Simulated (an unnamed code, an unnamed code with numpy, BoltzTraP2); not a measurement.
# Strain and the band edges of K3SeF (invented, antiperovskite type)

Wanted: volume and shear deformation potentials of K3SeF (invented, antiperovskite type), with elastic constants from the same runs. The cell was relaxed beforehand at this level; its volume lies 22.4 % under that of the starting entry.

Program: the unnamed code. Level of theory: DFT PBE, scalar-relativistic, plane waves, PAW. Results are calculated unless marked as measured.

Most raw output is cut from this account.

### Step 1. The structure

Symmetry: Pm-3m, No. 221, cubic system. The conventional cell has a = 6.175 Å, b = 6.175 Å, c = 6.175 Å, α = 90.00°, β = 90.00°, γ = 90.00°. F has 12 K at 4.37 Å nearest. Se has 6 K at 3.09 Å nearest. K has 2 Se at 3.09 Å nearest. Farther neighbours and most contacts between anions are not listed.

### Step 2. Tight relaxation

The runs that follow take small differences, which need a base closer to rest than an ordinary relaxation gives.

Input file input.yaml:

```yaml
crystal:
  lattice:
    - [6.1749078393, 0.0, 0.0]
    - [0.0, 6.1749078393, 0.0]
    - [0.0, 0.0, 6.1749078393]
  atoms:
    - { symbol: F, position: [0.0, 0.0, 0.0] }
    - { symbol: Se, position: [0.5, 0.5, 0.5] }
    - { symbol: K, position: [0.5, 0.5, 0.0] }
    - { symbol: K, position: [0.5, 0.0, 0.5] }
    - { symbol: K, position: [0.0, 0.5, 0.5] }
kpoints:
  mp_grid: { grid: [6, 6, 6] }
hamiltonian:
  xc: pbe
scf:
  occupations: { method: fixed }
output:
  forces: true
  stress: true
  eigenvalues: true
relax:
  adjacent_minimum: "off"
  f_tol: 0.001
  max_steps: 60
  cell: { stress_tol: 0.01 }
```

The run is started by

```sh
> dft run input.yaml --threads 4 --pin off --max-ram 9216MiB --backend cpu --events-out ev --progress --plain --runs-dir out
```

Run time: 1.6 s. Hardware: 4 threads of AMD EPYC 9R45, shared host; peak memory 0.67 GiB.

Little changed from the start: no atom moved by 0.005 Å and no cell edge by 0.1 %.

Numbers from this step:

| Item | Value |
| --- | --- |
| free energy | -10894.5048 eV |
| pressure | -0.006353 GPa |
| energy per atom | -2178.9010 eV |
| volume per atom | 47.09 Å³ |
| VBM k | 0, 0, 0 |
| CBM k | 0, 0, 0 |
| gap on the ground-state mesh | 1.904 eV |
| direct gap on the ground-state mesh | 1.904 eV |

### Step 3. Effective masses

Central differences along 13 directions give the curvature at each extremum. Two step lengths are used, which the caption names.

input.yaml, the sections that differ from step 2:

```yaml
scf:
  occupations: { method: gaussian, width: 0.01 }
  n_extra_bands: 11
output:
  eigenvalues: true
  eigenstates:
    kpoints:
      - [0.0, 0.0, 0.0]
      - [0.007862137, 0.0, 0.0]
      - [0.0, 0.007862137, 0.0]
      - [0.0, 0.0, 0.007862137]
      - [0.00555937, 0.00555937, 0.0]
      - [0.00555937, -0.00555937, 0.0]
      - [0.00555937, 0.0, 0.00555937]
      - [0.00555937, 0.0, -0.00555937]
      [... 98 more points cut here ...]
checkpoint:
  read: start.run
  write: ck
  compress: false
  write_wavefunctions: false
  write_every: 100000
# crystal, kpoints, hamiltonian: as in step 2
# relax: removed
```

It took 3.1 s on 4 threads; peak memory 0.8 GiB.

This step gave:

- free energy: -10894.5051 eV
- gap: 1.901 eV
- gap on the ground-state mesh: 1.901 eV
- direct gap on the ground-state mesh: 1.901 eV
- least direct gap at the extrema: 1.901 eV

Principal masses from central differences at 0.008 and 0.03 1/Å; none where several bands meet, where no mass tensor could be fitted or where the gap at the point is too small for a parabola. Band extrema:

```
      band  point  k1  k2  k3  valleys in the zone  degeneracy  E - E_VBM (eV)  direct gap there (eV)  m1 (m_e)  m2 (m_e)  m3 (m_e)  DOS mass of one valley (m_e)  conductivity mass (m_e)  non-parabolicity (1/eV)
conduction      Γ   0   0   0                    1           1           1.901                  1.901     0.498     0.498     0.498                         0.498                    0.498                        -
   valence      Γ   0   0   0                    1           3               0                  1.901         -         -         -                             -                        -                        -
```

The refined gap is 1.901 eV, within a few meV of the value on the ground-state mesh. The valence top is threefold here, which spin–orbit coupling would split.

### Step 4. Strained cell: uniform, +0.5 %

Uniform scaling of the cell gives the volume potentials and the stiffness against it.

The cell differs from the one that the last finished run ended in (a 6.175 → 6.206 Å, b 6.175 → 6.206 Å, c 6.175 → 6.206 Å).

Input file input.yaml:

```yaml
crystal:
  lattice:
    - [6.2057823785, 0.0, 0.0]
    - [0.0, 6.2057823785, 0.0]
    - [0.0, 0.0, 6.2057823785]
  atoms:
    - { symbol: F, position: [0.0, 0.0, 0.0] }
    - { symbol: Se, position: [0.5, 0.5, 0.5] }
    - { symbol: K, position: [0.5, 0.5, 0.0] }
    - { symbol: K, position: [0.5, 0.0, 0.5] }
    - { symbol: K, position: [0.0, 0.5, 0.5] }
kpoints:
  mp_grid: { grid: [4, 4, 4] }
hamiltonian:
  xc: pbe
scf:
  occupations: { method: gaussian, width: 0.01 }
  n_extra_bands: 9
output:
  forces: true
  stress: true
  eigenvalues: true
  eigenstates: { kpoints: [[0.0, 0.0, 0.0], [0.0, 0.0, 0.0]] }
  write_potential: true
  volumetric_format: npy
```

Run time: 0.71 s. Hardware: 4 threads; peak memory 0.63 GiB; 2.3 s of CPU time.

From the run's Fermi level; bands 1 to 25 are filled. Levels at the listed points:

```
k1  k2  k3  band 23 (eV)  band 24 (eV)  band 25 (eV)  band 26 (eV)  band 27 (eV)  band 28 (eV)
 0   0   0       -0.9505       -0.9505       -0.9505        0.9505         3.494         3.494
 0   0   0       -0.9505       -0.9505       -0.9505        0.9505         3.494         3.494
```

The pressure is -0.16 GPa.

The run ends at a pressure of -0.16 GPa.

### Step 5. Strained cell: uniform, -0.5 %

The opposite sign, so that central differences cancel the even orders.

The cell differs from the one that the last finished run ended in (a 6.206 → 6.144 Å, b 6.206 → 6.144 Å, c 6.206 → 6.144 Å).

input.yaml, as its differences from that of step 4:

```diff
@@ -2,5 +2,5 @@
   lattice:
-    - [6.2057823785, 0.0, 0.0]
-    - [0.0, 6.2057823785, 0.0]
-    - [0.0, 0.0, 6.2057823785]
+    - [6.1440333001, 0.0, 0.0]
+    - [0.0, 6.1440333001, 0.0]
+    - [0.0, 0.0, 6.1440333001]
   atoms:
```

The job ended after 0.7 s (4 threads; peak memory 0.63 GiB; 2.3 s of CPU time).

From the run's Fermi level; bands 1 to 25 are filled. Levels at the listed points:

```
k1  k2  k3  band 23 (eV)  band 24 (eV)  band 25 (eV)  band 26 (eV)  band 27 (eV)  band 28 (eV)
 0   0   0       -0.9518       -0.9518       -0.9518        0.9517         3.513         3.513
 0   0   0       -0.9518       -0.9518       -0.9518        0.9517         3.513         3.513
```

The pressure is 0.16 GPa.

The run ends at a pressure of 0.16 GPa.

### Step 6. Strained cell: along z, +0.5 %

A stretch along z lowers the symmetry: it can split degenerate edges and shift valleys on the z axis against those on x and y.

The cell differs from the one that the last finished run ended in (a 6.144 → 6.175 Å, b 6.144 → 6.175 Å, c 6.144 → 6.206 Å).

input.yaml, as its differences from that of step 5:

```diff
@@ -2,5 +2,5 @@
   lattice:
-    - [6.1440333001, 0.0, 0.0]
-    - [0.0, 6.1440333001, 0.0]
-    - [0.0, 0.0, 6.1440333001]
+    - [6.1749078393, 0.0, 0.0]
+    - [0.0, 6.1749078393, 0.0]
+    - [0.0, 0.0, 6.2057823785]
   atoms:
```

Elapsed: 0.98 s, on 4 threads; peak memory 0.66 GiB; 3.4 s of CPU time.

From the run's Fermi level; bands 1 to 25 are filled. Levels at the listed points:

```
k1  k2  k3  band 23 (eV)  band 24 (eV)  band 25 (eV)  band 26 (eV)  band 27 (eV)  band 28 (eV)
 0   0   0       -0.9626       -0.9488       -0.9488        0.9488         3.485         3.511
 0   0   0       -0.9626       -0.9488       -0.9488        0.9488         3.485         3.511
```

At this level the gap is 1.90 eV on the k-mesh of the self-consistent run, which can miss the band edges.

### Step 7. Strained cell: along z, -0.5 %

The same strain reversed: the difference of the two runs gives the linear term.

The cell differs from the one that the last finished run ended in (c 6.206 → 6.144 Å).

input.yaml, as its differences from that of step 6:

```diff
@@ -4,3 +4,3 @@
     - [0.0, 6.1749078393, 0.0]
-    - [0.0, 0.0, 6.2057823785]
+    - [0.0, 0.0, 6.1440333001]
   atoms:
```

Run time: 0.99 s. Hardware: 4 threads; peak memory 0.66 GiB; 3.4 s of CPU time.

From the run's Fermi level; bands 1 to 25 are filled. Levels at the listed points:

```
k1  k2  k3  band 23 (eV)  band 24 (eV)  band 25 (eV)  band 26 (eV)  band 27 (eV)  band 28 (eV)
 0   0   0       -0.9613       -0.9613       -0.9466        0.9466         3.489         3.515
 0   0   0       -0.9613       -0.9613       -0.9466        0.9466         3.489         3.515
```

The run ends at a pressure of 0.05 GPa.

### Step 8. Strained cell: shear along [111], +0.5 %

A shear along [111] gives the trigonal potential and C44.

The cell differs from the one that the last finished run ended in (c 6.144 → 6.175 Å, α 90.0 → 89.4°, β 90.0 → 89.4°, γ 90.0 → 89.4°).

input.yaml, as its differences from that of step 7:

```diff
@@ -2,5 +2,5 @@
   lattice:
-    - [6.1749078393, 0.0, 0.0]
-    - [0.0, 6.1749078393, 0.0]
-    - [0.0, 0.0, 6.1440333001]
+    - [6.1749078393, 0.0308745392, 0.0308745392]
+    - [0.0308745392, 6.1749078393, 0.0308745392]
+    - [0.0308745392, 0.0308745392, 6.1749078393]
   atoms:
```

Wall time 0.85 s (4 threads); peak memory 0.61 GiB.

From the run's Fermi level; bands 1 to 25 are filled. Levels at the listed points:

```
k1  k2  k3  band 23 (eV)  band 24 (eV)  band 25 (eV)  band 26 (eV)  band 27 (eV)  band 28 (eV)
 0   0   0       -0.9596       -0.9494       -0.9494        0.9494         3.502         3.502
 0   0   0       -0.9596       -0.9494       -0.9494        0.9494         3.502         3.502
```

The run ends at a pressure of -0.01 GPa.

### Step 9. Strained cell: shear along [111], -0.5 %

The cell differs from the one that the last finished run ended in (α 89.4 → 90.6°, β 89.4 → 90.6°, γ 89.4 → 90.6°).

input.yaml, as its differences from that of step 8:

```diff
@@ -2,5 +2,5 @@
   lattice:
-    - [6.1749078393, 0.0308745392, 0.0308745392]
-    - [0.0308745392, 6.1749078393, 0.0308745392]
-    - [0.0308745392, 0.0308745392, 6.1749078393]
+    - [6.1749078393, -0.0308745392, -0.0308745392]
+    - [-0.0308745392, 6.1749078393, -0.0308745392]
+    - [-0.0308745392, -0.0308745392, 6.1749078393]
   atoms:
```

Elapsed: 0.84 s, on 4 threads; peak memory 0.63 GiB; 2.8 s of CPU time.

From the run's Fermi level; bands 1 to 25 are filled. Levels at the listed points:

```
k1  k2  k3  band 23 (eV)  band 24 (eV)  band 25 (eV)  band 26 (eV)  band 27 (eV)  band 28 (eV)
 0   0   0       -0.9583       -0.9583       -0.9475        0.9475           3.5           3.5
 0   0   0       -0.9583       -0.9583       -0.9475        0.9475           3.5           3.5
```

The run ends at a pressure of -0.01 GPa.

### Step 10. Deformation potentials

Levels of different cells share no zero. Differences between bands need none; single edges are taken against the potential at the nuclei and a deep semicore band.

This step: DFT PBE, scalar-relativistic, plane waves, PAW (unnamed code with numpy post-processing).

Numbers from this step:

```
bulk modulus                            : 10.6 GPa
conduction volume potential             : 0.05 eV, from the deepest semicore band
valence volume potential                : 0.135 eV, from the deepest semicore band
C11                                     : 29.4 GPa
C12                                     : 1.1 GPa
C44                                     : 2.3 GPa
shear deformation potential b           : -0.952 eV (Bir-Pikus, valence band at Γ)
shear deformation potential d           : -0.403 eV (Bir-Pikus, valence band at Γ)
effective acoustic potentials           : 0.05, 1.68 eV, electrons and holes, as the scattering model takes them: the volume part, with a shear part where a uniaxial potential or b and d were obtained; below cubic symmetry the r.m.s. over the strain directions that were run, each counted once
volume deformation potential of the gap : -0.085 eV, dE_gap/dlnV
pressure coefficient of the gap         : 8 meV/GPa
```

Central differences at +-0.005; hydro per unit volume strain; trig: xy = yz = xz; mean over a degenerate set; potential at the nuclei: smooth potential under a Gaussian of 0.2 Å, mean over atoms; neither reference gives absolute potentials. Deformation, by row:

```
strain        band  point  kx (Å⁻¹)  ky (Å⁻¹)  kz (Å⁻¹)  dE/d(strain), from the electrostatic potential at the nuclei (eV)  the same from the deepest semicore band (eV)  lowest branch less the mean (eV)  highest branch less the mean (eV)
 hydro  conduction      Γ         0         0         0                                                               0.46                                          0.05                                 -                                  -
 hydro     valence      Γ         0         0         0                                                              0.544                                         0.135                                 0                                  0
    zz  conduction      Γ         0         0         0                                                               0.46                                         0.051                                 -                                  -
    zz     valence      Γ         0         0         0                                                              0.545                                         0.136                            -1.903                              0.952
  trig  conduction      Γ         0         0         0                                                              0.001                                        -0.004                                 -                                  -
  trig     valence      Γ         0         0         0                                                                  0                                        -0.005                            -1.395                              0.698
```

One per cent more volume, by uniform scaling, moves the gap of 1.90 eV by -1 meV.

### Step 11. What came out

| Item | Value |
| --- | --- |
| bulk modulus | 10.6 GPa |
| conduction volume potential | 0.05 eV, from the deepest semicore band |
| valence volume potential | 0.135 eV, from the deepest semicore band |
| C11 | 29.4 GPa |
| C12 | 1.1 GPa |
| C44 | 2.3 GPa |
| shear deformation potential b | -0.952 eV (Bir-Pikus, valence band at Γ) |
| shear deformation potential d | -0.403 eV (Bir-Pikus, valence band at Γ) |
| effective acoustic potentials | 0.05, 1.68 eV, electrons and holes, as the scattering model takes them: the volume part, with a shear part where a uniaxial potential or b and d were obtained; below cubic symmetry the r.m.s. over the strain directions that were run, each counted once |
| volume deformation potential of the gap | -0.085 eV, dE_gap/dlnV |
| pressure coefficient of the gap | 8 meV/GPa |

The gap changes by -0.09 eV per unit of uniform volume strain, and by 8 meV per GPa of hydrostatic pressure. The gap hardly moves with uniform scaling of the cell. Differences between bands need no reference. Shifts of a single edge depend on the reference, and neither one used here is absolute. Spin–orbit coupling is left out, which can shift and split bands of the heavier elements. The structure was built on a prototype and is not known to exist; its stability against other structures was not tested. A zone-centre mode is imaginary: this structure is unstable and would distort. Heavy hole masses rest on level differences of a few meV, which the changing plane-wave count disturbs at this cutoff; they can be off by a quarter.

[Launcher and loader lines and one remark on files are left out of these logs.]

[Logs are printed without paths, hosts, clocks, repeated set-up lines and the standing remarks that a program may print on its own settings, such as how far it seeks lower states.]

[Hosts, paths, dates, database ids (printed as entryN), source tags and the programs' standing remarks are cut or masked in the printed files.]
